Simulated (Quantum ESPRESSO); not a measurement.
# FeCo: magnetism against a distortion at fixed volume

Wanted: the trend of the moments of FeCo with a distortion at fixed volume.

Main program and level: Quantum ESPRESSO 7.5; PBE; plane waves with GBRV 1.5 PBE potentials, no spin-orbit coupling.

## (1) The starting structure

Symmetry: Pm-3m, No. 221, cubic system. Conventional cell: a = 2.857 Å, b = 2.857 Å, c = 2.857 Å, α = 90.00°, β = 90.00°, γ = 90.00°. Nearest to Fe lie 8 Co at 2.47 Å. Nearest to Co lie 8 Fe at 2.47 Å. Farther neighbours are not listed.

The lattice constants were typed from memory of published values and not checked against a source.

## (2) Factor along z 0.8973, ferro ++

Lengths along Cartesian z scale by the factor and those normal to it by its inverse root. Atoms keep their fractional places. Seeded atoms are those given a starting moment.

Input file pw.in:

```
&CONTROL
  calculation = 'scf'
  prefix = 'pwscf'
  outdir = './tmp'
  pseudo_dir = './pseudo'
  disk_io = 'nowf'
  tprnfor = .true.
  tstress = .true.
/
&SYSTEM
  ibrav = 0
  celldm(1) = 8
  nat = 2
  ntyp = 2
  ecutwfc = 40
  ecutrho = 280
  nbnd = 26
  occupations = 'smearing'
  smearing = 'fd'
  degauss = 0.00367493
  nspin = 2
  starting_magnetization(1) = 0.175
  starting_magnetization(2) = 0.1176
/
&ELECTRONS
  conv_thr = 4d-09
  electron_maxstep = 150
  mixing_beta = 0.3
/
ATOMIC_SPECIES
Fe     55.8450 fe_pbe_v1.5.uspp.F.UPF
Co     58.9332 co_pbe_v1.2.uspp.F.UPF
CELL_PARAMETERS alat
   0.7124432671036    0.0000000000000    0.0000000000000
   0.0000000000000    0.7124432671036    0.0000000000000
   0.0000000000000    0.0000000000000    0.6055594532372
ATOMIC_POSITIONS crystal
Fe      0.0000000000    0.0000000000    0.0000000000
Co      0.5000000000    0.5000000000    0.5000000000
K_POINTS automatic
14 14 14 0 0 0
```

The run is started by

```sh
OMP_NUM_THREADS=1 mpirun -n 4 pw.x -nk 4 -in pw.in > pw.out
```

What it wrote:

```text
Program PWSCF v.7.5 starts

     Message from routine setup:
     using ibrav=0 with symmetry is DISCOURAGED, use correct ibrav instead

     K-points division:     npool     =       4
     Subspace diagonalization in iterative solution of the eigenvalue problem:

     bravais-lattice index     =            0
     lattice parameter (alat)  =       8.0000  a.u.
     unit-cell volume          =     157.3719 (a.u.)^3
     number of atoms/cell      =            2
     number of atomic types    =            2
     number of electrons       =        33.00
     number of Kohn-Sham states=           26
     kinetic-energy cutoff     =      40.0000  Ry
     charge density cutoff     =     280.0000  Ry
     scf convergence threshold =      4.0E-09
     mixing beta               =       0.3000
     number of iterations used =            8  plain     mixing
     Exchange-correlation= SLA  PW   PBE  PBE
                           (   1   4   3   4   0   0   0)

     celldm(1)=   8.000000  celldm(2)=   0.000000  celldm(3)=   0.000000
     celldm(4)=   0.000000  celldm(5)=   0.000000  celldm(6)=   0.000000

     crystal axes: (cart. coord. in units of alat)
               a(1) = (   0.712443   0.000000   0.000000 )
               a(2) = (   0.000000   0.712443   0.000000 )
               a(3) = (   0.000000   0.000000   0.605559 )

     reciprocal axes: (cart. coord. in units 2 pi/alat)
               b(1) = (  1.403621  0.000000  0.000000 )
               b(2) = (  0.000000  1.403621  0.000000 )
               b(3) = (  0.000000  0.000000  1.651366 )

     PseudoPot. # 1 for Fe read from file:
     fe_pbe_v1.5.uspp.F.UPF
     Pseudo is Ultrasoft + core correction, Zval = 16.0

     PseudoPot. # 2 for Co read from file:
     co_pbe_v1.2.uspp.F.UPF
     Pseudo is Ultrasoft + core correction, Zval = 17.0

     atomic species   valence    mass     pseudopotential
     Fe               16.00    55.84500     Fe( 1.00)
     Co               17.00    58.93320     Co( 1.00)

     Starting magnetic structure
     atomic species   magnetization
     Fe              0.175
     Co              0.118

     16 Sym. Ops., with inversion, found

   Cartesian axes

     site n.     atom                  positions (alat units)
         1        Fe     tau(   1) = (   0.0000000   0.0000000   0.0000000  )
         2        Co     tau(   2) = (   0.3562216   0.3562216   0.3027797  )

     number of k points=   288  Fermi-Dirac smearing, width (Ry)=  0.0037

     Number of k-points >= 100: set verbosity='high' to print them.

     Dense  grid:    12405 G-vectors     FFT dimensions: (  32,  32,  25)

     Smooth grid:     5399 G-vectors     FFT dimensions: (  24,  24,  20)

     Check: negative core charge=   -0.000059
     Generating pointlists ...
     new r_m :   0.2425 (alat units)  1.9396 (a.u.) for type    1
     new r_m :   0.2425 (alat units)  1.9396 (a.u.) for type    2

     Initial potential from superposition of free atoms

     starting charge      31.0000, renormalised to      33.0000
     Starting wfcs are   26 randomized atomic wfcs

     Self-consistent Calculation

     iteration #  1     ecut=    40.00 Ry     beta= 0.30
     Davidson diagonalization with overlap
     ethr =  1.00E-02,  avg # of iterations =  3.7

     total energy              =    -540.66719173 Ry
     estimated scf accuracy    <      24.55069329 Ry

     total magnetization       =     1.23 Bohr mag/cell
     absolute magnetization    =     1.27 Bohr mag/cell

     iteration #  2     ecut=    40.00 Ry     beta= 0.30
     Davidson diagonalization with overlap
     ethr =  1.00E-02,  avg # of iterations =  3.0

     total energy              =    -547.27165532 Ry
     estimated scf accuracy    <      37.91628156 Ry

     total magnetization       =     0.74 Bohr mag/cell
     absolute magnetization    =     0.75 Bohr mag/cell

     [... further iterations left out ...]

     iteration # 25     ecut=    40.00 Ry     beta= 0.30
     Davidson diagonalization with overlap
     ethr =  1.13E-10,  avg # of iterations =  1.0

     total energy              =    -548.83463768 Ry
     estimated scf accuracy    <          4.4E-09 Ry

     total magnetization       =     4.46 Bohr mag/cell
     absolute magnetization    =     4.75 Bohr mag/cell

     iteration # 26     ecut=    40.00 Ry     beta= 0.30
     Davidson diagonalization with overlap
     ethr =  1.33E-11,  avg # of iterations =  2.0

     Magnetic moment per site  (integrated on atomic sphere of radius R)
     atom   1 (R=0.242)  charge= 14.3979  magn=  2.7772
     atom   2 (R=0.242)  charge= 15.5789  magn=  1.7978

     End of self-consistent calculation

     Number of k-points >= 100: set verbosity='high' to print the bands.

     the Fermi energy is    17.6465 ev

!    total energy              =    -548.83463769 Ry
     estimated scf accuracy    <          2.5E-09 Ry
     smearing contrib. (-TS)   =      -0.00091699 Ry
     internal energy E=F+TS    =    -548.83372070 Ry

     The total energy is F=E-TS. E is the sum of the following terms:
     one-electron contribution =    -278.99283811 Ry
     hartree contribution      =     158.93365815 Ry
     xc contribution           =     -61.91850901 Ry
     ewald contribution        =    -366.85603173 Ry

     total magnetization       =     4.46 Bohr mag/cell
     absolute magnetization    =     4.75 Bohr mag/cell

     convergence has been achieved in  26 iterations

     Forces acting on atoms (cartesian axes, Ry/au):

     atom    1 type  1   force =     0.00000000    0.00000000    0.00000000
     atom    2 type  2   force =     0.00000000    0.00000000    0.00000000

     Total force =     0.000000     Total SCF correction =     0.000000

     Computing stress (Cartesian axis) and pressure

          total   stress  (Ry/bohr**3)                   (kbar)     P=      -14.53
  -0.00056193   0.00000000   0.00000000          -82.66        0.00        0.00
   0.00000000  -0.00056193   0.00000000            0.00      -82.66        0.00
   0.00000000   0.00000000   0.00082756            0.00        0.00      121.74

=------------------------------------------------------------------------------=
   JOB DONE.
=------------------------------------------------------------------------------=
```

Elapsed: 1.8 min, on 4 MPI ranks of Intel Xeon at 2.70GHz, shared host; peak memory 0.43 GiB.

Spin moment in the atom's sphere by atom:

```
atom  spin moment in the atom's sphere (μB)
 Fe1                                   2.78
 Co2                                   1.80
```

Numbers from this step:

- smearing term TS: 0.01248 eV
- pressure: -1.453 GPa
- magnetization: 4.457 μB
- absolute magnetization: 4.748 μB
- final state: ferromagnetic

## (3) Factor along z 0.8973, no spin polarisation

Changes to pw.in since step 2:

```diff
@@ -16,3 +16,3 @@
   ecutrho = 280
-  nbnd = 26
+  nbnd = 24
   occupations = 'smearing'
@@ -20,5 +20,2 @@
   degauss = 0.00367493
-  nspin = 2
-  starting_magnetization(1) = 0.175
-  starting_magnetization(2) = 0.1176
 /
```

What it wrote:

```text
     [... lines left out ...]
Program PWSCF v.7.5 starts
     [... lines left out ...]
     number of atoms/cell      =            2
     [... lines left out ...]
     number of electrons       =        33.00
     number of Kohn-Sham states=           24
     kinetic-energy cutoff     =      40.0000  Ry
     charge density cutoff     =     280.0000  Ry
     scf convergence threshold =      4.0E-09
     [... lines left out ...]
     16 Sym. Ops., with inversion, found
     [... lines left out ...]
     number of k points=   288  Fermi-Dirac smearing, width (Ry)=  0.0037
     [... lines left out ...]
     iteration # 21     ecut=    40.00 Ry     beta= 0.30
     [... lines left out ...]
     the Fermi energy is    17.1740 ev
!    total energy              =    -548.75760923 Ry
     estimated scf accuracy    <          3.0E-09 Ry
     smearing contrib. (-TS)   =      -0.00432798 Ry
     [... lines left out ...]
     convergence has been achieved in  21 iterations
     [... lines left out ...]
     Total force =     0.000000     Total SCF correction =     0.000000
     [... lines left out ...]
          total   stress  (Ry/bohr**3)                   (kbar)     P=     -209.26
     [... lines left out ...]
```

It took 40 s on 4 MPI ranks; peak memory 0.33 GiB.

This step gave:

```
smearing term TS : 0.05889 eV
pressure         : -20.93 GPa
final state      : non-magnetic (no spin polarisation)
```

## (4) Factor along z 1.2811, ferro ++

Changes to pw.in since step 3:

```diff
@@ -16,3 +16,3 @@
   ecutrho = 280
-  nbnd = 24
+  nbnd = 26
   occupations = 'smearing'
@@ -20,2 +20,5 @@
   degauss = 0.00367493
+  nspin = 2
+  starting_magnetization(1) = 0.175
+  starting_magnetization(2) = 0.1176
 /
@@ -30,5 +33,5 @@
 CELL_PARAMETERS alat
-   0.7124432671036    0.0000000000000    0.0000000000000
-   0.0000000000000    0.7124432671036    0.0000000000000
-   0.0000000000000    0.0000000000000    0.6055594532372
+   0.5962489192237    0.0000000000000    0.0000000000000
+   0.0000000000000    0.5962489192237    0.0000000000000
+   0.0000000000000    0.0000000000000    0.8645739613754
 ATOMIC_POSITIONS crystal
```

What it wrote:

```text
     [... lines left out ...]
Program PWSCF v.7.5 starts
     [... lines left out ...]
     number of atoms/cell      =            2
     [... lines left out ...]
     number of electrons       =        33.00
     number of Kohn-Sham states=           26
     kinetic-energy cutoff     =      40.0000  Ry
     charge density cutoff     =     280.0000  Ry
     scf convergence threshold =      4.0E-09
     [... lines left out ...]
     16 Sym. Ops., with inversion, found
     [... lines left out ...]
     number of k points=   288  Fermi-Dirac smearing, width (Ry)=  0.0037
     [... lines left out ...]
     iteration # 22     ecut=    40.00 Ry     beta= 0.30
     [... lines left out ...]
     Magnetic moment per site  (integrated on atomic sphere of radius R)
     atom   1 (R=0.246)  charge= 14.4925  magn=  2.6284
     atom   2 (R=0.246)  charge= 15.6476  magn=  1.7145
     [... lines left out ...]
     the Fermi energy is    17.3759 ev
!    total energy              =    -548.82871582 Ry
     estimated scf accuracy    <          3.7E-09 Ry
     smearing contrib. (-TS)   =      -0.00135377 Ry
     [... lines left out ...]
     total magnetization       =     4.21 Bohr mag/cell
     absolute magnetization    =     4.52 Bohr mag/cell
     convergence has been achieved in  22 iterations
     [... lines left out ...]
     Total force =     0.000000     Total SCF correction =     0.000000
     [... lines left out ...]
          total   stress  (Ry/bohr**3)                   (kbar)     P=      -44.36
     [... lines left out ...]
```

The job ended after 58 s (4 MPI ranks; peak memory 0.43 GiB; 3.8 min of CPU time).

Numbers from this step:

```yaml
smearing_term_ts: 0.01842 eV
pressure: -4.436 GPa
magnetization: 4.215 μB
absolute_magnetization: 4.522 μB
final_state: ferromagnetic
largest_moment: 2.628 μB
```

## (5) Trends

The runs not shown differ from these in the moved quantity alone.

States, by row:

```
tetragonal       ferro ++  no spin polarisation
    0.8973  ferromagnetic          non-magnetic
    0.9459  ferromagnetic          non-magnetic
         1  ferromagnetic          non-magnetic
     1.046  ferromagnetic          non-magnetic
     1.091  ferromagnetic          non-magnetic
     1.135  ferromagnetic          non-magnetic
     1.179  ferromagnetic          non-magnetic
     1.222  ferromagnetic          non-magnetic
      1.26  ferromagnetic          non-magnetic
     1.281  ferromagnetic          non-magnetic
```

The largest site moment, ferro ++ by tetragonal:

```
tetragonal (factor)  largest site moment, ferro ++ (μB)
              0.897                                2.78
              0.946                                2.82
              1.000                                2.84
              1.046                                2.84
              1.091                                2.80
              1.135                                2.77
              1.179                                2.74
              1.222                                2.69
              1.260                                2.64
              1.281                                2.63
```

Table of energy less that of the parallel start, no spin polarisation by tetragonal:

```
tetragonal (factor)  energy less that of the parallel start, no spin polarisation (meV a seeded atom)
              0.897                                                                               524
              0.946                                                                               610
              1.000                                                                               657
              1.046                                                                               622
              1.091                                                                               536
              1.135                                                                               441
              1.179                                                                               363
              1.222                                                                               310
              1.260                                                                               287
              1.281                                                                               283
```

Table of energy over the lowest by tetragonal; values in meV an atom:

```
tetragonal (factor)  ferro ++  no spin polarisation
              0.897      81.8                   606
              0.946      22.2                   632
              1.000         0                   657
              1.046      11.5                   633
              1.091      39.5                   575
              1.135      69.6                   510
              1.179      92.8                   456
              1.222       109                   420
              1.260       118                   405
              1.281       122                   405
```

## (6) Results

```
moment, parallel start       : 2.63 to 2.84 μB
states met from these starts : ferromagnetic
```

**Reading.** The moment of the parallel start goes from 2.78 μB at 0.8973 to 2.63 μB at 1.2811, by way of 2.84 μB. The net moment of the cell goes from 4.46 to 4.21 μB. The radius of the spheres follows the nearest distance, so part of the change of the site moments is the spheres'. Only a parallel start was run beside the spinless one, so opposed or spiral orders, which may lie lower, are not probed.

[Logs and program files are shortened in this print: banners, set-up blocks, solver, clock and traceback lines can be left out without a mark of their own.]

[Logs are printed without paths, hosts, clocks, repeated set-up lines and the standing remarks that a program may print on its own settings, such as how far it seeks lower states.]

[Hosts, paths, dates, database ids (printed as entryN), source tags and the programs' standing remarks are cut or masked in the printed files.]

[Where a cell is said to come from a database of computed structures, the database is the Materials Project.]
